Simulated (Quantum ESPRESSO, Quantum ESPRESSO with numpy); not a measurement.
# BeCdO2 (invented, CuAu-ordered zincblende type): band edges, effective masses and transport, part 7 of 7

Wanted: the gap, valleys, effective masses and constant-relaxation-time transport of BeCdO2 (invented, CuAu-ordered zincblende type).

Quantum ESPRESSO 7.5; DFT PBE, scalar-relativistic, plane waves, GBRV ultrasoft pseudopotentials.

So far. Step 4 (Ground state): At this level the gap is 0.90 eV on the k-mesh of the self-consistent run, which can miss the band edges. Step 6 (Bands along a path): On this path the gap is direct, 0.90 eV, with the valence top at Γ and the conduction bottom at Γ. The relaxed cell has a = 3.015, c = 4.870 Å (conventional setting).

## 9. Effective masses

The curvature is taken from levels at small steps around each extremum, in 13 directions and at two step lengths.

bands.in reads:

```
 &control
  verbosity = 'high'
    calculation='bands',
    prefix='x',
    outdir='./tmp',
    pseudo_dir='./pseudo',
 /
 &system
  nbnd = 24
    ibrav=0,
    nat=4,
    ntyp=3,
    ecutwfc=45.0,
    ecutrho=270.0,
    occupations='fixed',
 /
 &electrons
  diago_full_acc = .true.
  diago_thr_init = 1.0d-9
    conv_thr=1.0d-12,
    mixing_beta=0.7,
    electron_maxstep=100,
 /
ATOMIC_SPECIES
 Be      9.0122  Be.upf
 Cd    112.4140  Cd.upf
 O      15.9990  O.upf
CELL_PARAMETERS angstrom
     3.014934969    0.000000000    0.000000000
     0.000000000    3.014934969    0.000000000
     0.000000000    0.000000000    4.869757661
ATOMIC_POSITIONS crystal
 Be     0.000000000   0.000000000   0.000000000
 Cd     0.500000000   0.500000000   0.500000000
 O      0.000000000   0.500000000   0.171344357
 O      0.500000000   0.000000000   0.828655643
K_POINTS crystal
 159
   0.000000000  0.000000000  0.000000000 1
   0.003838734  0.000000000  0.000000000 1
   0.000000000  0.003838734  0.000000000 1
   0.000000000  0.000000000  0.006200368 1
   0.002714395  0.002714395  0.000000000 1
   0.002714395 -0.002714395  0.000000000 1
   0.002714395  0.000000000  0.004384322 1
   0.002714395  0.000000000 -0.004384322 1
      [... 151 more points cut here ...]
```

Launch:

```console
$ OMP_NUM_THREADS=1 mpirun -n 4 pw.x -nk 4 -in bands.in > bands.out
```

Log:

```text
[banner, memory and clock lines left out]
Program PWSCF v.7.5

     Atomic positions and unit cell read from directory:
     ./tmp/x.save/

     Message from routine setup:
     using ibrav=0 with symmetry is DISCOURAGED, use correct ibrav instead

     G-vector sticks info

     bravais-lattice index     =            0
     lattice parameter (alat)  =       5.6974  a.u.
     unit-cell volume          =     298.7169 (a.u.)^3
     number of atoms/cell      =            4
     number of atomic types    =            3
     number of electrons       =        28.00
     number of Kohn-Sham states=           24
     kinetic-energy cutoff     =      45.0000  Ry
     charge density cutoff     =     270.0000  Ry
     Exchange-correlation= SLA  PW   PBE  PBE
                           (   1   4   3   4   0   0   0)

     celldm(1)=   5.697401  celldm(2)=   0.000000  celldm(3)=   0.000000
     celldm(4)=   0.000000  celldm(5)=   0.000000  celldm(6)=   0.000000

     crystal axes: (cart. coord. in units of alat)
               a(1) = (   1.000000   0.000000   0.000000 )
               a(2) = (   0.000000   1.000000   0.000000 )
               a(3) = (   0.000000   0.000000   1.615212 )

     reciprocal axes: (cart. coord. in units 2 pi/alat)
               b(1) = (  1.000000  0.000000  0.000000 )
               b(2) = (  0.000000  1.000000  0.000000 )
               b(3) = (  0.000000  0.000000  0.619114 )

     PseudoPot. # 1 for Be read from file:
     ./pseudo/Be.upf
     Pseudo is Ultrasoft, Zval =  4.0
     Using radial grid of  769 points,  6 beta functions with:
                l(1) =   0
                l(2) =   0
                l(3) =   0
                l(4) =   1
                l(5) =   1
                l(6) =   2
     Q(r) pseudized with 10 coefficients,  rinner =    1.000   1.000   1.000
                                                       1.000   1.000

     PseudoPot. # 2 for Cd read from file:
     ./pseudo/Cd.upf
     Pseudo is Ultrasoft + core correction, Zval = 12.0
     Using radial grid of  889 points,  6 beta functions with:
                l(1) =   0
                l(2) =   0
                l(3) =   1
                l(4) =   1
                l(5) =   2
                l(6) =   2
     Q(r) pseudized with  6 coefficients,  rinner =    1.000   1.000   1.000
                                                       1.000   1.000

     PseudoPot. # 3 for O  read from file:
     ./pseudo/O.upf
     Pseudo is Ultrasoft + core correction, Zval =  6.0
     Using radial grid of  737 points,  5 beta functions with:
                l(1) =   0
                l(2) =   0
                l(3) =   1
                l(4) =   1
                l(5) =   2
     Q(r) pseudized with  8 coefficients,  rinner =    0.900   0.900   0.900
                                                       0.900   0.900

     atomic species   valence    mass     pseudopotential
     Be                4.00     9.01220     Be( 1.00)
     Cd               12.00   112.41400     Cd( 1.00)
     O                 6.00    15.99900     O ( 1.00)

      8 Sym. Ops. (no inversion) found

   Cartesian axes

     site n.     atom                  positions (alat units)
         1        Be     tau(   1) = (   0.0000000   0.0000000   0.0000000  )
         2        Cd     tau(   2) = (   0.5000000   0.5000000   0.8076058  )
         3        O      tau(   3) = (   0.0000000   0.5000000   0.2767574  )
         4        O      tau(   4) = (   0.5000000   0.0000000   1.3384541  )

   Crystallographic axes

     site n.     atom                  positions (cryst. coord.)
         1        Be     tau(   1) = (  0.0000000  0.0000000  0.0000000  )
         2        Cd     tau(   2) = (  0.5000000  0.5000000  0.5000000  )
         3        O      tau(   3) = (  0.0000000  0.5000000  0.1713444  )
         4        O      tau(   4) = (  0.5000000  0.0000000  0.8286556  )

     number of k points=   159
                       cart. coord. in units 2pi/alat
        k(    1) = (   0.0000000   0.0000000   0.0000000), wk =   0.0125786
        k(    2) = (   0.0038387   0.0000000   0.0000000), wk =   0.0125786
        k(    3) = (   0.0000000   0.0038387   0.0000000), wk =   0.0125786
        k(    4) = (   0.0000000   0.0000000   0.0038387), wk =   0.0125786
        k(    5) = (   0.0027144   0.0027144   0.0000000), wk =   0.0125786
        k(    6) = (   0.0027144  -0.0027144   0.0000000), wk =   0.0125786
        [...]

                       cryst. coord.
        k(    1) = (   0.0000000   0.0000000   0.0000000), wk =   0.0125786
        k(    2) = (   0.0038387   0.0000000   0.0000000), wk =   0.0125786
        k(    3) = (   0.0000000   0.0038387   0.0000000), wk =   0.0125786
        k(    4) = (   0.0000000   0.0000000   0.0062004), wk =   0.0125786
        k(    5) = (   0.0027144   0.0027144   0.0000000), wk =   0.0125786
        k(    6) = (   0.0027144  -0.0027144   0.0000000), wk =   0.0125786
        [...]

     Dense  grid:    22337 G-vectors     FFT dimensions: (  30,  30,  50)

     Smooth grid:    12143 G-vectors     FFT dimensions: (  25,  25,  40)

     Dynamical RAM for                 wfc:       0.56 MB

     Dynamical RAM for     wfc (w. buffer):       0.56 MB

     Dynamical RAM for           str. fact:       1.02 MB

     Dynamical RAM for           local pot:       0.00 MB

     Dynamical RAM for          nlocal pot:       1.35 MB

     Dynamical RAM for                qrad:       3.96 MB

     Dynamical RAM for          rho,v,vnew:       2.05 MB

     Dynamical RAM for           G-vectors:       1.37 MB

     Dynamical RAM for          h,s,v(r/c):       0.11 MB

     Dynamical RAM for          <psi|beta>:       0.02 MB

     Dynamical RAM for                 psi:       1.12 MB

     Dynamical RAM for                hpsi:       1.12 MB

     Dynamical RAM for                spsi:       1.12 MB

     Dynamical RAM for      wfcinit/wfcrot:       1.13 MB

     Dynamical RAM for           addusdens:      16.27 MB

     Check: negative core charge=   -0.000002

     The potential is recalculated from file :
     ./tmp/x.save/charge-density

     negative rho (up, down):  2.226E-02 0.000E+00
     Starting wfcs are   22 randomized atomic wfcs +    2 random wfcs

     Band Structure Calculation
     Davidson diagonalization with overlap

     Computing kpt #:     1  of    40 on this pool

     Computing kpt #:     2  of    40 on this pool

     Computing kpt #:     3  of    40 on this pool

     Computing kpt #:     4  of    40 on this pool

     Computing kpt #:     5  of    40 on this pool

     Computing kpt #:     6  of    40 on this pool

     Computing kpt #:     7  of    40 on this pool

     Computing kpt #:     8  of    40 on this pool

     Computing kpt #:     9  of    40 on this pool

     Computing kpt #:    10  of    40 on this pool

     Computing kpt #:    11  of    40 on this pool

     Computing kpt #:    12  of    40 on this pool

     Computing kpt #:    13  of    40 on this pool

     Computing kpt #:    14  of    40 on this pool

     Computing kpt #:    15  of    40 on this pool

     Computing kpt #:    16  of    40 on this pool

[...]
Computing kpt #:    33  of    40 on this pool

     Computing kpt #:    34  of    40 on this pool

     Computing kpt #:    35  of    40 on this pool

     Computing kpt #:    36  of    40 on this pool

     Computing kpt #:    37  of    40 on this pool

     Computing kpt #:    38  of    40 on this pool

     Computing kpt #:    39  of    40 on this pool

     Computing kpt #:    40  of    40 on this pool

     ethr =  1.00E-09,  avg # of iterations = 37.0

     End of band structure calculation

          k = 0.0000 0.0000 0.0000 (  1515 PWs)   bands (ev):

   -90.0510 -10.1648  -8.8170  -0.1030   0.2920   0.8496   0.8496   1.2100
     2.9968   4.8440   4.8440   6.0947   7.7038   7.7038   8.5999  14.0906
    18.6485  20.8884  21.0277  21.2172  21.2172  23.1493  23.1493  25.9635

          k = 0.0038 0.0000 0.0000 (  1511 PWs)   bands (ev):

   -90.0510 -10.1647  -8.8170  -0.1029   0.2920   0.8495   0.8496   1.2100
     2.9969   4.8434   4.8441   6.0951   7.7026   7.7038   8.6012  14.0908
    18.6487  20.8875  21.0203  21.2175  21.2245  23.1491  23.1493  25.9641

          k = 0.0000 0.0038 0.0000 (  1511 PWs)   bands (ev):

   -90.0510 -10.1647  -8.8170  -0.1029   0.2920   0.8495   0.8496   1.2100
     2.9969   4.8434   4.8441   6.0951   7.7026   7.7038   8.6012  14.0908
    18.6487  20.8875  21.0203  21.2175  21.2245  23.1491  23.1493  25.9641

          k = 0.0000 0.0000 0.0038 (  1515 PWs)   bands (ev):

   -90.0510 -10.1647  -8.8171  -0.1031   0.2920   0.8496   0.8496   1.2100
     2.9970   4.8442   4.8442   6.0942   7.7037   7.7037   8.6008  14.0905
    18.6472  20.8865  21.0304  21.2172  21.2172  23.1495  23.1495  25.9624

     [... levels at further points cut ...]
          k = 0.2640 0.2197-0.3317 (  1527 PWs)   bands (ev):

   -90.0508  -9.5173  -8.9589   0.3608   0.5841   0.6239   0.7025   1.0528
     2.8493   4.0277   5.1372   5.6667   6.1195   7.5391  11.3045  15.5481
    17.2386  18.3470  18.7509  20.4296  21.9015  22.4280  25.5245  25.8232

     XML data file, pseudopotentials, collected wavefunctions
```

The job ended after 16 s (4 MPI ranks of Arm Neoverse V2, shared host; peak memory 0.09 GiB; 62 s of CPU time).

Numbers from this step:

```
gap                             : 0.8961 eV
least direct gap at the extrema : 0.8961 eV
```

Principal masses from central differences at 0.008 and 0.03 1/Å; none where several bands meet, where no mass tensor could be fitted or where the gap at the point is too small for a parabola; 0.04 and 0.08 1/Å away from Γ, extrapolated to zero step, since the plane-wave count jumps with k. Band extrema:

```
      band             point      k1      k2    k3  valleys in the zone  degeneracy  E - E_VBM (eV)  direct gap there (eV)  m1 (m_e)  m2 (m_e)  m3 (m_e)  DOS mass of one valley (m_e)  conductivity mass (m_e)  non-parabolicity (1/eV)
conduction                 Γ       0       0     0                    1           1          0.8961                 0.8961     0.192     0.192     0.286                         0.219                    0.216                        -
   valence                 Γ       0       0     0                    1           2               0                 0.8961         -         -         -                             -                        -                        -
   valence  (0.24,0.24,-0.5)  0.2418  0.2419  -0.5                    4           1         -0.1595                  3.765      1.15      4.63      4.63                          2.91                      2.3                        -
```

Cartesian directions of the cell. Directional masses, by row:

```csv
band,point,branch from the edge,offset from the edge (eV),m along 100 (m_e),m along 010 (m_e),m along 001 (m_e),m along 110 (m_e),m along 101 (m_e),m along 011 (m_e),m along 111 (m_e)
conduction,Γ,1,0,0.192,0.192,0.286,0.192,0.23,0.23,0.216
valence,Γ,1,0,7.98,7.98,1.7,3.13,2.8,2.8,2.44
valence,Γ,2,0,0.193,0.193,1.7,0.201,0.347,0.347,0.284
valence,"(0.24,0.24,-0.5)",1,0,1.85,1.85,4.66,1.15,2.63,2.63,1.53
```

The refined gap is 0.896 eV, within a few meV of the value on the ground-state mesh.

## 10. Boltzmann transport at constant relaxation time

The bands are interpolated by star functions and summed on a fine mesh. With rigid bands and one relaxation time τ, the Seebeck coefficient is free of τ and the conductivities scale with it.

This step: DFT PBE, scalar-relativistic, plane waves, GBRV ultrasoft pseudopotentials (Quantum ESPRESSO with numpy post-processing).

Numbers from this step:

```yaml
hole_density_of_states_mass_at_300_k: 4.02 m_e, all valleys
electron_density_of_states_mass_at_300_k: 0.23 m_e, all valleys; rough where light
gap_used: 0.8961 eV
```

Rigid bands, constant relaxation time; rows that the mesh does not resolve are left out; y agrees with x. Transport, by row, the first 40 of 46 rows:

```csv
T (K),"doping (cm^-3, + holes)",mu - E_VBM (eV),S x (uV/K),S z (uV/K),sigma/tau x (1/(Ω m s)),sigma/tau z (1/(Ω m s)),kappa_e/tau x (W/(m K s)),kappa_e/tau z (W/(m K s)),S² sigma/tau x (W/(m K² s)),S² sigma/tau z (W/(m K² s)),"R_H, B along z (cm³/C)",Lorenz number (1e-8 V²/K²),conductivity mass (m_e),minority/majority carriers,mean S with tau ~ 1/DOS (uV/K)
300,-1.00e21,1.812,-11.4,-14.4,4.50e19,5.37e19,3.30e14,3.96e14,5.81e9,1.11e10,-0.00626,2.45,0.588,7.30e-32,-0.2
300,-3.00e20,1.409,-19.6,-24.4,2.02e19,2.04e19,1.48e14,1.50e14,7.76e9,1.22e10,-0.0209,2.44,0.417,1.40e-24,-4.6
300,-1.00e20,1.179,-35.7,-40.6,8.91e18,7.81e18,6.37e13,5.57e13,1.13e10,1.29e10,-0.0629,2.38,0.33,3.10e-20,-15.9
300,-3.00e19,1.033,-72.3,-77.5,3.26e18,2.58e18,2.18e13,1.76e13,1.70e10,1.55e10,-0.209,2.24,0.279,3.00e-17,-42.6
300,-3.00e18,0.9073,-214.4,-219,3.76e17,2.80e17,2.15e12,1.65e12,1.73e10,1.34e10,-2.09,1.92,0.246,3.90e-14,-172.3
300,-1.00e18,0.8729,-302.9,-307.6,1.27e17,9.42e16,7.07e11,5.39e11,1.17e10,8.92e9,-6.24,1.87,0.242,4.40e-13,-258.1
300,-1.00e17,0.8105,-498.4,-503.1,1.28e16,9.47e15,7.02e10,5.35e10,3.19e9,2.40e9,-62.3,1.84,0.24,4.90e-11,-452.5
300,1.00e17,0.1968,871.2,865.6,1.00e15,1.36e15,6.17e9,7.43e9,7.61e8,1.02e9,313,1.96,2.52,5.00e-11,805
300,1.00e18,0.1372,672.8,667.2,1.00e16,1.36e16,6.17e10,7.43e10,4.54e9,6.03e9,31.3,1.96,2.52,4.90e-13,606.6
300,3.00e18,0.1087,578.2,572.7,3.01e16,4.06e16,1.85e11,2.23e11,1.01e10,1.33e10,10.4,1.96,2.52,5.50e-14,512.1
300,1.00e19,0.0773,474.8,469.3,1.00e17,1.35e17,6.18e11,7.43e11,2.26e10,2.98e10,3.13,1.97,2.52,4.90e-15,408.7
300,3.00e19,0.0481,381.2,375.7,2.99e17,4.04e17,1.86e12,2.23e12,4.35e10,5.70e10,1.05,1.98,2.53,5.20e-16,315.1
300,1.00e20,0.0141,281.2,275.6,9.86e17,1.33e18,6.29e12,7.45e12,7.80e10,1.01e11,0.315,2.02,2.56,4.20e-17,214.9
300,3.00e20,-0.0219,197.3,190.7,2.86e18,3.82e18,1.94e13,2.23e13,1.11e11,1.39e11,0.107,2.14,2.66,3.50e-18,129.7
300,1.00e21,-0.0747,129.3,115.1,8.54e18,1.12e19,6.77e13,7.19e13,1.43e11,1.48e11,0.0332,2.44,2.99,1.40e-19,51.2
600,-1.00e21,1.807,-22.2,-26.7,4.48e19,5.36e19,6.49e14,7.75e14,2.20e10,3.83e10,-0.00629,2.41,0.591,5.30e-16,0.1
600,-3.00e20,1.402,-39.5,-47.1,2.00e19,2.03e19,2.83e14,2.89e14,3.11e10,4.49e10,-0.021,2.37,0.421,4.40e-12,-10
600,-1.00e20,1.169,-70.9,-80,8.66e18,7.68e18,1.15e14,1.05e14,4.35e10,4.91e10,-0.0634,2.24,0.338,1.20e-9,-33.9
600,-3.00e19,1.014,-131.9,-140.7,3.07e18,2.50e18,3.71e13,3.18e13,5.34e10,4.95e10,-0.211,2.04,0.293,8.10e-8,-87.6
600,-1.00e19,0.9233,-208.2,-216.6,1.10e18,8.65e17,1.24e13,1.05e13,4.76e10,4.06e10,-0.634,1.92,0.276,1.40e-6,-160.6
600,-3.00e18,0.848,-304.3,-312.5,3.39e17,2.64e17,3.72e12,3.10e12,3.14e10,2.58e10,-2.11,1.86,0.269,2.00e-5,-254.8
600,-1.00e18,0.7873,-396.6,-404.7,1.14e17,8.84e16,1.24e12,1.03e12,1.79e10,1.45e10,-6.34,1.85,0.267,1.90e-4,-346.4
600,-1.00e17,0.6675,-589.7,-596.5,1.17e16,9.05e15,1.62e11,1.45e11,4.06e9,3.22e9,-61.9,2.42,0.266,0.019,-541.8
600,1.00e17,0.4633,597.2,682.1,1.05e15,1.13e15,4.18e11,3.38e11,3.74e8,5.24e8,30.9,60.7,2.67,0.019,-796.8
600,1.00e18,0.3452,814.5,779.7,8.10e15,9.36e15,1.66e11,1.31e11,5.37e9,5.69e9,29.3,3.02,3.31,2.00e-4,428.1
600,3.00e18,0.2884,724.9,688.3,2.42e16,2.80e16,3.59e11,2.87e11,1.27e10,1.33e10,9.91,2.19,3.32,2.20e-5,588.6
600,1.00e19,0.226,621.9,585.1,8.07e16,9.32e16,1.14e12,9.15e11,3.12e10,3.19e10,2.98,2.09,3.32,2.00e-6,508.7
600,3.00e19,0.1689,527.8,490.8,2.42e17,2.79e17,3.41e12,2.73e12,6.73e10,6.72e10,0.991,2.09,3.33,2.20e-7,416.6
600,1.00e20,0.1055,425.9,388.5,8.02e17,9.20e17,1.13e13,9.02e12,1.45e11,1.39e11,0.296,2.09,3.35,1.90e-8,314.5
600,3.00e20,0.0456,336.3,297.6,2.37e18,2.69e18,3.32e13,2.64e13,2.68e11,2.38e11,0.0978,2.08,3.41,2.00e-9,223.9
600,1.00e21,-0.0262,247.8,205.7,7.58e18,8.21e18,1.04e14,8.14e13,4.66e11,3.47e11,0.0282,2.06,3.62,1.50e-10,133.7
900,-3.00e20,1.389,-59.3,-69.9,1.96e19,2.00e19,4.00e14,4.15e14,6.88e10,9.75e10,-0.0213,2.29,0.429,1.10e-7,-17.8
900,-1.00e20,1.15,-103.4,-115.6,8.29e18,7.50e18,1.56e14,1.48e14,8.86e10,1.00e11,-0.0642,2.12,0.351,7.00e-6,-55.1
900,-3.00e19,0.9805,-177.6,-189.7,2.86e18,2.41e18,4.92e13,4.49e13,9.02e10,8.68e10,-0.214,1.96,0.312,2.10e-4,-125.4
900,-1.00e19,0.8696,-260.7,-272.6,1.01e18,8.28e17,1.69e13,1.52e13,6.85e10,6.15e10,-0.641,1.92,0.298,0.0026,-207
900,-3.00e18,0.7688,-354.9,-366.3,3.18e17,2.59e17,6.41e12,5.74e12,4.00e10,3.47e10,-2.07,2.31,-,0.031,-303.2
900,-1.00e18,0.6955,-416,-425.3,1.30e17,1.06e17,5.32e12,4.74e12,2.25e10,1.91e10,-5.01,4.67,-,0.2,-380.1
900,-1.00e17,0.639,-418.3,-420.6,6.63e16,5.42e16,7.47e12,6.61e12,1.16e10,9.59e9,-9.33,12.8,-,0.84,-446
900,1.00e17,0.6249,-402.3,-401.2,5.68e16,4.66e16,8.41e12,7.42e12,9.19e9,7.50e9,-10.6,16.8,-,0.84,-463.2
900,1.00e18,0.5691,-202.9,-182.7,3.45e16,2.91e16,1.30e13,1.11e13,1.42e9,9.72e8,-13,41.9,-,0.2,-536.8
```

Mean of the diagonal. Seebeck coefficient against p-type doping:

```
p-type doping (cm^-3)  300 K (μV/K)  600 K (μV/K)  900 K (μV/K)
               1.0e17           869           626          -402
               1.0e18           671           803          -196
               3.0e18           576           713           334
               1.0e19           473           610           619
               3.0e19           379           516           578
               1.0e20           279           413           481
               3.0e20           195           323           388
               1.0e21           124           234           289
```

The density of states has structure finer than the step of the table below, so its rows give means over 0.2 eV, whole bins alone (the curve runs from -1.5 to 2.38 eV). Peaks (eV: height): -0.26: 8.81.

Table of density of states by energy, zero at the valence-band maximum; means over each step:

```
energy (eV)  density of states (states/eV/cell)
       -1.4                                2.06
       -1.2                                2.04
       -1.0                                1.97
       -0.8                                1.72
       -0.6                                1.45
       -0.4                                2.76
       -0.2                                4.22
        0.0                               0.275
        0.2                                   0
        0.4                                   0
        0.6                                   0
        0.8                              5.0e-5
        1.0                              0.0121
        1.2                              0.0296
        1.4                              0.0491
        1.6                              0.0748
        1.8                               0.105
        2.0                               0.145
        2.2                               0.193
```

The hot, lightly doped rows show conduction by both carriers. Its onset is set by the gap, which a semilocal level does not get right.

Settings: bands on 18×18×10 points, 2063 star functions (5 a point), sums on 99×99×60; no shift of the gap.

The thermal density-of-states mass of electrons, 0.23 mₑ, agrees with 0.22 mₑ from the curvature and the valley count.

## 11. Outcome

| Item | Value |
| --- | --- |
| gap | 0.896 eV, direct |
| valence-band maximum | Γ |
| conduction-band minimum | Γ |
| electron masses (mₑ) | 0.192, 0.192, 0.286 |
| hole masses along [100], from the top branch down (mₑ) | 7.98, 0.193 |
| hole masses along [001], from the top branch down (mₑ) | 1.7, 1.7 |
| Seebeck coefficient at 300 K, p-type 1e19 cm⁻³ (x, y, z) | 475, 475, 469 µV/K |

In words: BeCdO2 (invented, CuAu-ordered zincblende type) has a direct gap of 0.90 eV at this level, from Γ to Γ, with conductivity masses of 0.22 mₑ (from the curvature) for electrons and 2.5 mₑ (thermal average) for holes. The valence top is 2-fold degenerate, so holes have several branches whose masses depend on direction. At 1e20 cm⁻³ and 300 K the power factor over τ is larger for holes, by a factor of 7.2; equal relaxation times are assumed, which favours heavy bands. At low doping and high temperature, carriers excited across this gap cut the Seebeck coefficient and raise the Lorenz number. Between 1e17 and 1e18 cm⁻³ the Seebeck coefficient of holes falls by 198 µV/K, the (k/e) ln 10 = 198 µV/K a decade of a non-degenerate gas. The Lorenz number goes from 1.96 there (1.86 for one parabolic band at constant τ) to 2.44 at 1e21 cm⁻³, near the degenerate limit of 2.44, in 1e-8 V²/K². Semilocal functionals usually give gaps that are too small, and light masses that are too light along with them. Spin–orbit coupling is left out, which can shift and split bands of the heavier elements. The structure was built on a prototype and is not known to exist; its stability against other structures was not tested.

[Launcher and loader lines and one remark on files are left out of these logs.]

[Logs are printed without paths, hosts, clocks, repeated set-up lines and the standing remarks that a program may print on its own settings, such as how far it seeks lower states.]

[Hosts, paths, dates, database ids (printed as entryN), source tags and the programs' standing remarks are cut or masked in the printed files.]
